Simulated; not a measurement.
## 1 ML Co on Ag(111), fcc site, 2 substrate layers, relaxed: exchange against strain, a fit and a prediction

One exchange coupling of 1 ML Co on Ag(111), fcc site, 2 substrate layers, relaxed was computed for several values of in-plane strain. Fit a simple law to all rows but one, and predict the row left out.

Program: an electronic-structure code. Level of theory: PBE; plane-wave spin-polarised DFT, collinear, PAW, exchange couplings from one run's states; PAW set soft_1. Results are calculated unless marked as measured.

In doubt: couplings from runs with rigid moments are approximate, which bears on exchange couplings and what follows from them; warnings of the run leave room for a lower electronic state (in some of the runs), so energies may not be the lowest and differences between runs may mislead.

### 1. The structure

The cell holds 3 atoms: 2 Ag and 1 Co. Cell: a = 2.889 Å, b = 2.889 Å, c = 18.475 Å, α = 90.0°, β = 90.0°, γ = 120.0°. Relaxed from a cell built as: pseudomorphic film on a typed substrate lattice, hard-sphere layer spacings, unrelaxed, 14 A of vacuum. Vacuum lies along c.

### 2. The reference run

The input, input.yaml:

```yaml
crystal:
  lattice:
    - [2.88888512, -2.9e-07, 0.0]
    - [-1.44444231, 2.50184804, 0.0]
    - [0.0, 0.0, 18.474925]
  atoms:
    - { symbol: Ag, position: [0.0, 0.0, 0.37597018] }
    - { symbol: Ag, position: [0.66666667, 0.33333333, 0.5070756] }
    - { symbol: Co, position: [0.33333333, 0.66666667, 0.62352022], spin: 2.0 }
magnetization:
  spin_polarized: true
kpoints:
  mp_grid: { grid: [14, 14, 1] }
  band_path:
    path:
      - [0.0, 0.0, 0.0]
      - [0.5000000005, -1.0e-09, 0.0]
      - [0.3333333337, 0.333333332, 0.0]
      - [0.0, 0.0, 0.0]
    npoints: 11
hamiltonian:
  xc: pbe
  pseudopotentials: { kind: paw, paw: { folder: soft_1 } }
scf:
  occupations: { method: fermi_dirac, width: 0.1 }
  lower_state_search: "off"
output:
  write_bands: true
  eigenstates:
    nscf_kmesh: { grid: [24, 24, 1] }
    top_band: c56
    exchange_couplings: { magnetic: [{ species: Co }], moments: rigid }
checkpoint:
  read: ground.run
```

On the command line:

```
$ dft run input.yaml --threads 4 --pin off --max-ram 8192MiB --backend cpu --events-out ev --progress --plain --runs-dir out
```

Numbers of over 12 decimals in the logs are rounded to 6 here.

What it wrote:

```text
Engine: dft, aarch64-unknown-linux-gnu
Pseudopotentials: kind: paw
Pseudopotential: Ag, paw, valence charge 19, recommended cutoff 420 eV (normal), soft_1/Ag.paw
Pseudopotential: Co, paw, valence charge 17, recommended cutoff 420 eV (normal), soft_1/Co.paw
Functional definition: PBE
  parameter kappa = 0.804
  parameter beta = 0.066725
  exchange = pbe_x(kappa = kappa, mu = beta*pi^2/3)
[...]
k-point 0 ↑: bands = [... 24 lower, 0.5020, 0.8339, 0.8339, 1.1534, 1.1534, 1.8339, 3.5297, 7.0762, ... 3 higher]
  k-point 1 ↑: bands = [... 24 lower, 0.5264, 0.8121, 0.8701, 1.0929, 1.1515, 2.0032, 3.7901, 7.1887, ... 3 higher]
  k-point 2 ↑: bands = [... 24 lower, 0.5391, 0.7568, 0.9719, 1.0425, 1.1478, 2.4327, 4.4651, 7.5258, ... 3 higher]
  k-point 23 ↓: bands = [... 24 lower, 2.5364, 2.7756, 2.8386, 6.0426, 6.2640, 7.1587, 7.8654, 8.0987, ... 3 higher]
[key lines of the parts left out:]
SCF converged after 3 iterations
Magnetization: 1.8597 μB (28.4298 up, 26.5702 down)
Free energy (F): -20305.289904 eV
Fermi energy:    2.906820 eV
```

The job ended after 64 s (4 threads of Arm Neoverse V1, shared host; peak memory 0.96 GiB).

The state is ferromagnetic, the couplings are taken by the formula for rigid moments, and E = −Σ J_ij e_i·e_j over ordered pairs of unit vectors. The series follows the Co–Co pairs at 2.89 Å that are the strongest in this run. The other runs scale the plane of the sheet and the atoms with it by 1 + ε, without relaxing, and converge the same order anew.

### 3. The series

| strain ε (%) | J (meV) | mean-field temperature (K) | largest moment (μB) | cheapest rotation on the mesh | gap |
| --- | --- | --- | --- | --- | --- |
| -4 | 19.2 | 980 | 1.87 | not negative | none |
| -2 | 18.36 | 924 | 1.92 | not negative | none |
| -1 | 17.97 | 899 | 1.95 | not negative | none |
| 0 | 17.57 | 876 | 1.97 | not negative | none |
| +1 | 17.13 | 854 | 1.99 | not negative | none |
| +2 | ? | ? | ? | ? | ? |
| +4 | 15.61 | 782 | 2.04 | not negative | none |

The cheapest rotation is the lowest energy of a small turn of the moments; a negative one marks a state that is not the lowest by its couplings. Wanted: J at strain ε = +2 %.

### 4. The fit

J is a net of several terms, and no law is assured; as a first guess try a power of the distance, |J| ∝ d^(−n), a straight line of ln|J| against ln(1 + ε): ln|J| = a + b ln(1 + ε), with n = −b.

| x = ln(1 + ε) | y = ln\|J\| | x − x̄ | y − ȳ | fit |
| --- | --- | --- | --- | --- |
| -0.04082 | 2.955 | -0.0372 | 0.0868 | 2.964 |
| -0.02020 | 2.910 | -0.0166 | 0.0421 | 2.911 |
| -0.01005 | 2.889 | -0.00640 | 0.0206 | 2.885 |
| 0 | 2.866 | 0.00365 | -0.00193 | 2.859 |
| 0.009950 | 2.841 | 0.0136 | -0.0273 | 2.833 |
| 0.03922 | 2.748 | 0.0429 | -0.120 | 2.758 |

With x̄ = -0.003651 and ȳ = 2.868, least squares gives b = Σ(x − x̄)(y − ȳ)/Σ(x − x̄)² = -2.568 and a = ȳ − b x̄ = 2.859. At x = 0.01980 the line gives y = 2.808, so J = 16.6 meV.

### 5. Summary of results

```
J predicted by the fit                     : 16.6 meV
J of the withheld run                      : 16.7 meV
mean-field temperature of the withheld run : 831 K
largest moment of the withheld run         : 2.01 μB
its cheapest rotation and gap              : not negative, none
```

In words: The fit predicts 16.6 meV, and the withheld run gave 16.7 meV: a miss of under 1 %. The line holds the rows used within 2 % of J. The mean exponent is n = 2.6; between neighbouring rows it runs from 2.1 to 3.2. In 7 of the 7 runs the program gave no Tyablikov temperature (low dimensional).

To bear in mind: Computed site moments are counted inside spheres whose size follows the cell. Couplings at rigid moments can miss size and sign. Atoms were strained with the cell and not relaxed. Temperatures are mean-field values for classical spins, which lie above the model's own transition. Against total energies, these couplings put the other orders at 154 meV («antiferro q=(0,1/2,0) +−», self-consistent 126) a magnetic atom above «ferro +» (free energies at a smearing of 0.1 eV; pairs out to 7.6 Å, the last 1 Å of which moves the sums by up to 4.1 meV; q in fractions of the reciprocal vectors of the smallest cell). The program's own search for lower states was off in the run that this rests on.

[Logs and program files are shortened in this print: banners, set-up blocks, solver, clock and traceback lines can be left out without a mark of their own.]

[Logs are printed without paths, hosts, clocks, repeated set-up lines and the standing remarks that a program may print on its own settings, such as how far it seeks lower states.]

[Hosts, paths, dates, database ids (printed as entryN), source tags and the programs' standing remarks are cut or masked in the printed files.]

[Where a cell is said to come from a database of computed structures, the database is the Materials Project.]
